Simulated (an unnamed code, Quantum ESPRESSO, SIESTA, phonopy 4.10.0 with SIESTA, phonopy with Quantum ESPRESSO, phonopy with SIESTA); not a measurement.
# KNa (Pm-3m): what a setting does to phonons from forces, part 2 of 2

Wanted: convergence of finite-displacement phonons of KNa (Pm-3m).

Quantum ESPRESSO 7.5; DFT PBE, plane waves, GBRV ultrasoft pseudopotentials (first level; the others are named where they enter).

So far, highest optical zone-centre mode (no LO-TO term) (cm⁻¹): step 5 (from forces to phonons, Quantum ESPRESSO PBE (own cell)) 95.6; step 7 (from forces to phonons, basis TZP) 115.

The structure was built from a prototype and need not be the compound's stable phase.

## (9) Forces on displaced atoms, basis SZ

Strictly confined atomic orbitals (SZ) keep the basis small; forces then carry an error of the basis and a ripple from the real-space grid.

This step: DFT PBE, numerical atomic orbitals (SZ), PseudoDojo norm-conserving pseudopotentials converted to PSML (SIESTA 5.4.2).

forces.py reads:

```python
import os
import numpy as np
from ase.io import read, write
from ase.units import Rydberg
from ase.calculators.siesta import Siesta
from ase.calculators.siesta.parameters import Species
from glob import glob

def calculator(label):
    return Siesta(label='siesta', directory=label, command='mpirun -n 2 siesta < PREFIX.fdf > PREFIX.out', xc='PBE', basis_set='SZ',
                  energy_shift=0.02 * Rydberg, mesh_cutoff=800 * Rydberg, spin='non-polarized', pseudo_path=os.path.abspath('pseudo'), symlink_pseudos=True,
                  species=[Species(symbol=e, basis_set='SZ', pseudopotential=e + '.psml') for e in ['K', 'Na']],
                  fdf_arguments={'kgrid.MonkhorstPack': ['10 0 0 0.0', '0 10 0 0.0', '0 0 10 0.0'], 'SCF.DM.Tolerance': 1e-6, 'MaxSCFIterations': 200, 'SCF.MustConverge': True,
                                 'ElectronicTemperature': '0.1 eV', 'SCF.Mixer.Weight': 0.2, 'SCF.Mixer.History': 8, 'Diag.ParallelOverK': True,
                                 'Grid.CellSampling': ['0.5 0.5 0.0', '0.5 0.0 0.5', '0.0 0.5 0.5']})

forces = []
for name in sorted(glob('POSCAR-*')):
    atoms = read(name, format='vasp')
    atoms.calc = calculator(name.replace('POSCAR', 'disp'))
    forces.append(atoms.get_forces())
    print(name, 'energy', round(atoms.get_potential_energy(), 6), 'eV  largest force', round(float(abs(forces[-1]).max()), 5), 'eV/A', flush=True)
np.save('forces.npy', np.array(forces))
```

POSCAR reads:

```
K  Na
 1.0000000000000000
     4.7557446999999993    0.0000000000000000    0.0000000000000000
     0.0000000000000000    4.7557446999999993    0.0000000000000000
     0.0000000000000000    0.0000000000000000    4.7557446999999993
 K   Na 
   1   1
Direct
  0.0000000000000000  0.0000000000000000  0.0000000000000000
  0.5000000000000000  0.5000000000000000  0.5000000000000000
```

displace.py reads:

```python
import phonopy
from phonopy.interface.calculator import read_crystal_structure, write_supercells_with_displacements

cell, info = read_crystal_structure('POSCAR', interface_mode='vasp')
ph = phonopy.Phonopy(cell, supercell_matrix=[1, 1, 1], primitive_matrix='P')
ph.generate_displacements(distance=0.02)
write_supercells_with_displacements('vasp', ph.supercell, ph.supercells_with_displacements)
ph.save('phonopy_disp.yaml')
print(len(ph.supercells_with_displacements), 'displaced supercells of', len(ph.supercell), 'atoms')
```

Started as:

```
python displace.py
python forces.py
```

Output:

```text
POSCAR-001 energy -2056.477847 eV  largest force 0.01024 eV/A
POSCAR-002 energy -2056.477842 eV  largest force 0.01045 eV/A
```

The largest force component is 0.010 eV/Å.

## (10) Force constants by phonopy, basis SZ

phonons.py reads:

```python
import numpy as np
import phonopy

ph = phonopy.load('phonopy_disp.yaml', produce_fc=False, is_nac=False)
f = np.load('forces.npy')
ph.forces = f - f.mean(axis=1, keepdims=True)
ph.produce_force_constants()
ph.symmetrize_force_constants()
ph.run_qpoints([[0, 0, 0]])
print('THz', np.round(ph.qpoints.frequencies[0], 3))
ph.set_irreps([0, 0, 0], degeneracy_tolerance=0.05)
ph.show_irreps()
```

Started as:

```
python phonons.py
```

Output:

```text
THz [0.    0.    0.    2.947 2.947 2.947]

-------------------------------
  Irreducible representations
-------------------------------
q-point: [0. 0. 0.]
Point group: m-3m
Point group at q-point: m-3m

Original rotation matrices:

     1         2         3         4         5         6
 --------  --------  --------  --------  --------  --------
  1  0  0  -1  0  0   0 -1  0   0  1  0  -1  0  0   1  0  0
  0  1  0   0 -1  0   1  0  0  -1  0  0   0 -1  0   0  1  0
  0  0  1   0  0 -1   0  0  1   0  0 -1   0  0  1   0  0 -1

     7         8         9        10        11        12
 --------  --------  --------  --------  --------  --------
[...]
13        14        15        16        17        18
 --------  --------  --------  --------  --------  --------
[...]
37        38        39        40        41        42
[...]
43        44        45        46        47        48
[...]
Transformation matrix:

 1.000  0.000  0.000
 0.000  1.000  0.000
 0.000  0.000  1.000

Rotation matrices after transformation matrix:

[...]
C4        S4       C4^2       sgh       C2        sgd
[...]
C4^2       sgh       C2        sgd       C3        S6
[...]
C2        sgd       C3        S6        C4        S4
[...]
C3        S6        C2        sgd       C3        S6
[...]
C4        S4        C3        S6        C4        S4
[...]
C3        S6        C2        sgd       C3        S6
 --------  --------  --------  --------  --------  --------
[...]
C2        sgd       C3        S6        C4        S4
 --------  --------  --------  --------  --------  --------
[...]
0  0 -1   0  0  1   0  0 -1   0  0  1   0  0 -1   0  0  1
  0 -1  0   0  1  0  -1  0  0   1  0  0   0  1  0   0 -1  0

Character table:

  1 (  -0.000): T1u
    ( 3,   0.0) ( 3, 180.0) ( 1,   0.0) ( 1, 180.0) ( 1, 180.0) ( 1,   0.0)
    ( 1,   0.0) ( 1, 180.0) ( 1, 180.0) ( 1,   0.0) ( 1, 180.0) ( 1,   0.0)
    ( 1, 180.0) ( 1,   0.0) ( 1, 180.0) ( 1,   0.0) ( 0,   0.0) ( 0,   0.0)
[...]
4 (   2.947): T1u
[...]
( 0,   0.0) ( 0,   0.0) ( 1, 180.0) ( 1,   0.0) ( 0,   0.0) ( 0,   0.0)
    ( 1, 180.0) ( 1,   0.0) ( 0,   0.0) ( 0,   0.0) ( 1,   0.0) ( 1, 180.0)
```

The highest optical mode goes from 95.6 cm⁻¹ in the first run to 98.3 cm⁻¹ in the same cell.

## (11) The two compared: Quantum ESPRESSO PBE GBRV ultrasoft 45 (own cell) and SIESTA PBE SZ

Modes are paired by rank here, not by symmetry.

Worked out from the results:

* root-mean-square difference: 2.72 cm⁻¹
* largest difference: 2.72 cm⁻¹

Mode numbers are those of the first run; the acoustic modes at Γ are left out. Frequencies side by side, by row:

```tsv
q (reciprocal lattice)	mode	Quantum ESPRESSO PBE GBRV ultrasoft 45 (own cell) (cm⁻¹)	SIESTA PBE SZ (cm⁻¹)
0 0 0	4	95.59	98.31
0 0 0	5	95.59	98.31
0 0 0	6	95.59	98.31
```

The largest difference on the solved modes is 2.7 cm⁻¹, 2.8 % of the first level's highest frequency.

## (12) Forces on displaced atoms, basis SZP

Strictly confined atomic orbitals (SZP) keep the basis small; forces then carry an error of the basis and a ripple from the real-space grid.

This step: DFT PBE, numerical atomic orbitals (SZP), PseudoDojo norm-conserving pseudopotentials converted to PSML (SIESTA 5.4.2).

Changes to forces.py since step 9:

```diff
@@ -9,5 +9,5 @@
 def calculator(label):
-    return Siesta(label='siesta', directory=label, command='mpirun -n 2 siesta < PREFIX.fdf > PREFIX.out', xc='PBE', basis_set='SZ',
+    return Siesta(label='siesta', directory=label, command='mpirun -n 2 siesta < PREFIX.fdf > PREFIX.out', xc='PBE', basis_set='SZP',
                   energy_shift=0.02 * Rydberg, mesh_cutoff=800 * Rydberg, spin='non-polarized', pseudo_path=os.path.abspath('pseudo'), symlink_pseudos=True,
-                  species=[Species(symbol=e, basis_set='SZ', pseudopotential=e + '.psml') for e in ['K', 'Na']],
+                  species=[Species(symbol=e, basis_set='SZP', pseudopotential=e + '.psml') for e in ['K', 'Na']],
                   fdf_arguments={'kgrid.MonkhorstPack': ['10 0 0 0.0', '0 10 0 0.0', '0 0 10 0.0'], 'SCF.DM.Tolerance': 1e-6, 'MaxSCFIterations': 200, 'SCF.MustConverge': True,
```

POSCAR is that of step 9.

displace.py is that of step 9.

Started as:

```
python displace.py
python forces.py
```

Output:

```text
POSCAR-001 energy -2058.747497 eV  largest force 0.01502 eV/A
POSCAR-002 energy -2058.747489 eV  largest force 0.01536 eV/A
```

The largest force component is 0.015 eV/Å.

## (13) Force constants by phonopy, basis SZP

phonons.py is that of step 10.

Started as:

```
python phonons.py
```

Output:

```text
THz [-0.   -0.   -0.    3.57  3.57  3.57]

-------------------------------
  Irreducible representations
-------------------------------
q-point: [0. 0. 0.]
Point group: m-3m
Point group at q-point: m-3m

Original rotation matrices:

     1         2         3         4         5         6
 --------  --------  --------  --------  --------  --------
  1  0  0  -1  0  0   0 -1  0   0  1  0  -1  0  0   1  0  0
  0  1  0   0 -1  0   1  0  0  -1  0  0   0 -1  0   0  1  0
  0  0  1   0  0 -1   0  0  1   0  0 -1   0  0  1   0  0 -1

     7         8         9        10        11        12
 --------  --------  --------  --------  --------  --------
[...]
13        14        15        16        17        18
 --------  --------  --------  --------  --------  --------
[...]
37        38        39        40        41        42
[...]
43        44        45        46        47        48
[...]
Transformation matrix:

 1.000  0.000  0.000
 0.000  1.000  0.000
 0.000  0.000  1.000

Rotation matrices after transformation matrix:

[...]
C4        S4       C4^2       sgh       C2        sgd
[...]
C4^2       sgh       C2        sgd       C3        S6
[...]
C2        sgd       C3        S6        C4        S4
[...]
C3        S6        C2        sgd       C3        S6
[...]
C4        S4        C3        S6        C4        S4
[...]
C3        S6        C2        sgd       C3        S6
 --------  --------  --------  --------  --------  --------
[...]
C2        sgd       C3        S6        C4        S4
 --------  --------  --------  --------  --------  --------
[...]
0  0 -1   0  0  1   0  0 -1   0  0  1   0  0 -1   0  0  1
  0 -1  0   0  1  0  -1  0  0   1  0  0   0  1  0   0 -1  0

Character table:

  1 (   0.000): T1u
    ( 3,   0.0) ( 3, 180.0) ( 1,   0.0) ( 1, 180.0) ( 1, 180.0) ( 1,   0.0)
    ( 1,   0.0) ( 1, 180.0) ( 1, 180.0) ( 1,   0.0) ( 1, 180.0) ( 1,   0.0)
    ( 1, 180.0) ( 1,   0.0) ( 1, 180.0) ( 1,   0.0) ( 0,   0.0) ( 0,   0.0)
[...]
4 (   3.570): T1u
[...]
( 0,   0.0) ( 0,   0.0) ( 1, 180.0) ( 1,   0.0) ( 0,   0.0) ( 0,   0.0)
    ( 1, 180.0) ( 1,   0.0) ( 0,   0.0) ( 0,   0.0) ( 1,   0.0) ( 1, 180.0)
```

The highest optical mode goes from 96 cm⁻¹ in the first run to 119 cm⁻¹ in the same cell.

## (14) Side by side: Quantum ESPRESSO PBE GBRV ultrasoft 45 (own cell) and SIESTA PBE SZP

Worked out from the results:

```
root-mean-square difference : 23.51 cm⁻¹
largest difference          : 23.51 cm⁻¹
```

Optical modes, paired by symmetry label. Frequencies side by side, by row:

```tsv
q (reciprocal lattice)	mode	Quantum ESPRESSO PBE GBRV ultrasoft 45 (own cell) (cm⁻¹)	SIESTA PBE SZP (cm⁻¹)
0 0 0	4	95.59	119.1
0 0 0	5	95.59	119.1
0 0 0	6	95.59	119.1
```

The largest difference on the solved modes is 23.5 cm⁻¹, 25 % of the first level's highest frequency, on a mode that goes from 96 to 119 cm⁻¹.

## (15) Forces on displaced atoms, basis DZ

Strictly confined atomic orbitals (DZ) keep the basis small; forces then carry an error of the basis and a ripple from the real-space grid.

This step: DFT PBE, numerical atomic orbitals (DZ), PseudoDojo norm-conserving pseudopotentials converted to PSML (SIESTA 5.4.2).

Changes to forces.py since step 12:

```diff
@@ -9,5 +9,5 @@
 def calculator(label):
-    return Siesta(label='siesta', directory=label, command='mpirun -n 2 siesta < PREFIX.fdf > PREFIX.out', xc='PBE', basis_set='SZP',
+    return Siesta(label='siesta', directory=label, command='mpirun -n 2 siesta < PREFIX.fdf > PREFIX.out', xc='PBE', basis_set='DZ',
                   energy_shift=0.02 * Rydberg, mesh_cutoff=800 * Rydberg, spin='non-polarized', pseudo_path=os.path.abspath('pseudo'), symlink_pseudos=True,
-                  species=[Species(symbol=e, basis_set='SZP', pseudopotential=e + '.psml') for e in ['K', 'Na']],
+                  species=[Species(symbol=e, basis_set='DZ', pseudopotential=e + '.psml') for e in ['K', 'Na']],
                   fdf_arguments={'kgrid.MonkhorstPack': ['10 0 0 0.0', '0 10 0 0.0', '0 0 10 0.0'], 'SCF.DM.Tolerance': 1e-6, 'MaxSCFIterations': 200, 'SCF.MustConverge': True,
```

POSCAR is that of step 12.

displace.py is that of step 12.

Started as:

```
python displace.py
python forces.py
```

Output:

```text
POSCAR-001 energy -2057.231639 eV  largest force 0.01882 eV/A
POSCAR-002 energy -2057.231629 eV  largest force 0.01921 eV/A
```

The largest force component is 0.019 eV/Å.

## (16) Force constants by phonopy, basis DZ

phonons.py is that of step 13.

Started as:

```
python phonons.py
```

Output:

```text
THz [-0.     0.     0.     3.994  3.994  3.994]

-------------------------------
  Irreducible representations
-------------------------------
q-point: [0. 0. 0.]
Point group: m-3m
Point group at q-point: m-3m

Original rotation matrices:

     1         2         3         4         5         6
 --------  --------  --------  --------  --------  --------
  1  0  0  -1  0  0   0 -1  0   0  1  0  -1  0  0   1  0  0
  0  1  0   0 -1  0   1  0  0  -1  0  0   0 -1  0   0  1  0
  0  0  1   0  0 -1   0  0  1   0  0 -1   0  0  1   0  0 -1

     7         8         9        10        11        12
 --------  --------  --------  --------  --------  --------
[...]
13        14        15        16        17        18
 --------  --------  --------  --------  --------  --------
[...]
37        38        39        40        41        42
[...]
43        44        45        46        47        48
[...]
Transformation matrix:

 1.000  0.000  0.000
 0.000  1.000  0.000
 0.000  0.000  1.000

[...]
C4        S4       C4^2       sgh       C2        sgd
[...]
C4^2       sgh       C2        sgd       C3        S6
[...]
C2        sgd       C3        S6        C4        S4
[...]
C3        S6        C2        sgd       C3        S6
[...]
C4        S4        C3        S6        C4        S4
[...]
C3        S6        C2        sgd       C3        S6
 --------  --------  --------  --------  --------  --------
[...]
C2        sgd       C3        S6        C4        S4
 --------  --------  --------  --------  --------  --------
[...]
0  0 -1   0  0  1   0  0 -1   0  0  1   0  0 -1   0  0  1
  0 -1  0   0  1  0  -1  0  0   1  0  0   0  1  0   0 -1  0

Character table:

  1 (   0.000): T1u
    ( 3,   0.0) ( 3, 180.0) ( 1,   0.0) ( 1, 180.0) ( 1, 180.0) ( 1,   0.0)
    ( 1,   0.0) ( 1, 180.0) ( 1, 180.0) ( 1,   0.0) ( 1, 180.0) ( 1,   0.0)
    ( 1, 180.0) ( 1,   0.0) ( 1, 180.0) ( 1,   0.0) ( 0,   0.0) ( 0,   0.0)
[...]
4 (   3.994): T1u
[...]
( 0,   0.0) ( 0,   0.0) ( 1, 180.0) ( 1,   0.0) ( 0,   0.0) ( 0,   0.0)
    ( 1, 180.0) ( 1,   0.0) ( 0,   0.0) ( 0,   0.0) ( 1,   0.0) ( 1, 180.0)
```

The highest optical mode goes from 96 cm⁻¹ in the first run to 133 cm⁻¹ in the same cell.

## (17) The two compared: Quantum ESPRESSO PBE GBRV ultrasoft 45 (own cell) and SIESTA PBE DZ

Worked out from the results:

* root-mean-square difference: 37.64 cm⁻¹
* largest difference: 37.64 cm⁻¹

Optical modes, paired by symmetry label. Frequencies side by side, by row:

```tsv
q (reciprocal lattice)	mode	Quantum ESPRESSO PBE GBRV ultrasoft 45 (own cell) (cm⁻¹)	SIESTA PBE DZ (cm⁻¹)
0 0 0	4	95.59	133.2
0 0 0	5	95.59	133.2
0 0 0	6	95.59	133.2
```

The largest difference on the solved modes is 37.6 cm⁻¹, 39 % of the first level's highest frequency, on a mode that goes from 96 to 133 cm⁻¹.

## (18) Displaced cells, basis DZP

Strictly confined atomic orbitals (DZP) keep the basis small; forces then carry an error of the basis and a ripple from the real-space grid.

This step: DFT PBE, numerical atomic orbitals (DZP), PseudoDojo norm-conserving pseudopotentials converted to PSML (SIESTA 5.4.2).

Changes to forces.py since step 15:

```diff
@@ -9,5 +9,5 @@
 def calculator(label):
-    return Siesta(label='siesta', directory=label, command='mpirun -n 2 siesta < PREFIX.fdf > PREFIX.out', xc='PBE', basis_set='DZ',
+    return Siesta(label='siesta', directory=label, command='mpirun -n 2 siesta < PREFIX.fdf > PREFIX.out', xc='PBE', basis_set='DZP',
                   energy_shift=0.02 * Rydberg, mesh_cutoff=800 * Rydberg, spin='non-polarized', pseudo_path=os.path.abspath('pseudo'), symlink_pseudos=True,
-                  species=[Species(symbol=e, basis_set='DZ', pseudopotential=e + '.psml') for e in ['K', 'Na']],
+                  species=[Species(symbol=e, basis_set='DZP', pseudopotential=e + '.psml') for e in ['K', 'Na']],
                   fdf_arguments={'kgrid.MonkhorstPack': ['10 0 0 0.0', '0 10 0 0.0', '0 0 10 0.0'], 'SCF.DM.Tolerance': 1e-6, 'MaxSCFIterations': 200, 'SCF.MustConverge': True,
```

POSCAR is that of step 15.

displace.py is that of step 15.

Started as:

```
python displace.py
python forces.py
```

Output:

```text
POSCAR-001 energy -2058.893953 eV  largest force 0.01451 eV/A
POSCAR-002 energy -2058.893943 eV  largest force 0.01487 eV/A
```

The largest force component is 0.015 eV/Å.

## (19) Force constants by phonopy, basis DZP

phonons.py is that of step 16.

Started as:

```
python phonons.py
```

Output:

```text
THz [-0.   -0.    0.    3.51  3.51  3.51]

-------------------------------
  Irreducible representations
-------------------------------
q-point: [0. 0. 0.]
Point group: m-3m
Point group at q-point: m-3m

Original rotation matrices:

     1         2         3         4         5         6
 --------  --------  --------  --------  --------  --------
  1  0  0  -1  0  0   0 -1  0   0  1  0  -1  0  0   1  0  0
  0  1  0   0 -1  0   1  0  0  -1  0  0   0 -1  0   0  1  0
  0  0  1   0  0 -1   0  0  1   0  0 -1   0  0  1   0  0 -1

     7         8         9        10        11        12
 --------  --------  --------  --------  --------  --------
[...]
13        14        15        16        17        18
 --------  --------  --------  --------  --------  --------
[...]
37        38        39        40        41        42
[...]
43        44        45        46        47        48
[...]
Transformation matrix:

 1.000  0.000  0.000
 0.000  1.000  0.000
 0.000  0.000  1.000

Rotation matrices after transformation matrix:

[...]
C4        S4       C4^2       sgh       C2        sgd
[...]
C4^2       sgh       C2        sgd       C3        S6
[...]
C2        sgd       C3        S6        C4        S4
[...]
C3        S6        C2        sgd       C3        S6
[...]
C4        S4        C3        S6        C4        S4
[...]
C3        S6        C2        sgd       C3        S6
 --------  --------  --------  --------  --------  --------
[...]
C2        sgd       C3        S6        C4        S4
 --------  --------  --------  --------  --------  --------
[...]
0  0 -1   0  0  1   0  0 -1   0  0  1   0  0 -1   0  0  1
  0 -1  0   0  1  0  -1  0  0   1  0  0   0  1  0   0 -1  0

Character table:

  1 (  -0.000): T1u
    ( 3,   0.0) ( 3, 180.0) ( 1,   0.0) ( 1, 180.0) ( 1, 180.0) ( 1,   0.0)
    ( 1,   0.0) ( 1, 180.0) ( 1, 180.0) ( 1,   0.0) ( 1, 180.0) ( 1,   0.0)
    ( 1, 180.0) ( 1,   0.0) ( 1, 180.0) ( 1,   0.0) ( 0,   0.0) ( 0,   0.0)
[...]
4 (   3.510): T1u
[...]
( 0,   0.0) ( 0,   0.0) ( 1, 180.0) ( 1,   0.0) ( 0,   0.0) ( 0,   0.0)
    ( 1, 180.0) ( 1,   0.0) ( 0,   0.0) ( 0,   0.0) ( 1,   0.0) ( 1, 180.0)
```

The highest optical mode goes from 96 cm⁻¹ in the first run to 117 cm⁻¹ in the same cell.

## (20) Side by side: Quantum ESPRESSO PBE GBRV ultrasoft 45 (own cell) and SIESTA PBE DZP

Worked out from the results:

```
root-mean-square difference : 21.5 cm⁻¹
largest difference          : 21.5 cm⁻¹
```

Optical modes, paired by symmetry label. Frequencies side by side, by row:

```tsv
q (reciprocal lattice)	mode	Quantum ESPRESSO PBE GBRV ultrasoft 45 (own cell) (cm⁻¹)	SIESTA PBE DZP (cm⁻¹)
0 0 0	4	95.59	117.1
0 0 0	5	95.59	117.1
0 0 0	6	95.59	117.1
```

The largest difference on the solved modes is 21.5 cm⁻¹, 22 % of the first level's highest frequency, on a mode that goes from 96 to 117 cm⁻¹.

## (21) The ladder

Results are set side by side.

Optical modes at the zone centre, no LO-TO term. Levels:

```tsv
level	volume (Å³/atom)	highest (cm⁻¹)	median (cm⁻¹)	lowest optical (cm⁻¹)	imaginary modes
Quantum ESPRESSO PBE GBRV ultrasoft 45 (own cell)	53.78	95.6	95.6	95.6	0
SIESTA PBE TZP	53.78	115.5	115.5	115.5	0
SIESTA PBE SZ	53.78	98.3	98.3	98.3	0
SIESTA PBE SZP	53.78	119.1	119.1	119.1	0
SIESTA PBE DZ	53.78	133.2	133.2	133.2	0
SIESTA PBE DZP	53.78	117.1	117.1	117.1	0
```

The highest mode spans 95.6 to 133.2 cm⁻¹ over the rows.

## (22) Summary of results

- space group after relaxation: Pm-3m
- highest and lowest optical mode, Quantum ESPRESSO PBE GBRV ultrasoft 45 (own cell): 96 and 96 cm⁻¹
- highest and lowest optical mode, SIESTA PBE TZP: 116 and 116 cm⁻¹
- highest and lowest optical mode, SIESTA PBE SZ: 98 and 98 cm⁻¹
- highest and lowest optical mode, SIESTA PBE SZP: 119 and 119 cm⁻¹
- highest and lowest optical mode, SIESTA PBE DZ: 133 and 133 cm⁻¹
- highest and lowest optical mode, SIESTA PBE DZP: 117 and 117 cm⁻¹
- highest optical zone-centre mode (no LO-TO term) (first level): 95.6 cm⁻¹

**Reading.** No other member holds the modes within 1 cm⁻¹ of SIESTA PBE TZP; the nearest moves one by 1.6 cm⁻¹, so the series doesn't show convergence. Against the plane-wave reference SIESTA PBE TZP misses by 21 % of its highest frequency (root mean square), an offset that the series doesn't resolve (program, basis, potentials); SIESTA PBE SZ comes nearer, at 2.8 %. With Quantum ESPRESSO PBE the optical modes of KNa at the zone centre lie at 96 cm⁻¹, so it is stable at Γ. No row of the table has an imaginary mode at the zone centre; other wavevectors were not solved. All members share one cell. These are harmonic frequencies at zero temperature: anharmonic shifts and linewidths and thermal expansion are left out. In a metal the frequencies hang on the k mesh and the smearing, most of all near Kohn anomalies. The structure is a hypothetical one, built on a prototype. The electrons are smeared by 0.1 eV in the forces, which acts like an electron temperature; in a metal or semimetal, modes can move by several per cent with it and with the k mesh.

[Host names and launcher messages were left out of these logs when they were recorded.]

[Logs are printed without paths, hosts, clocks, repeated set-up lines and the standing remarks that a program may print on its own settings, such as how far it seeks lower states.]

[Hosts, paths, dates, database ids (printed as entryN), source tags and the programs' standing remarks are cut or masked in the printed files.]
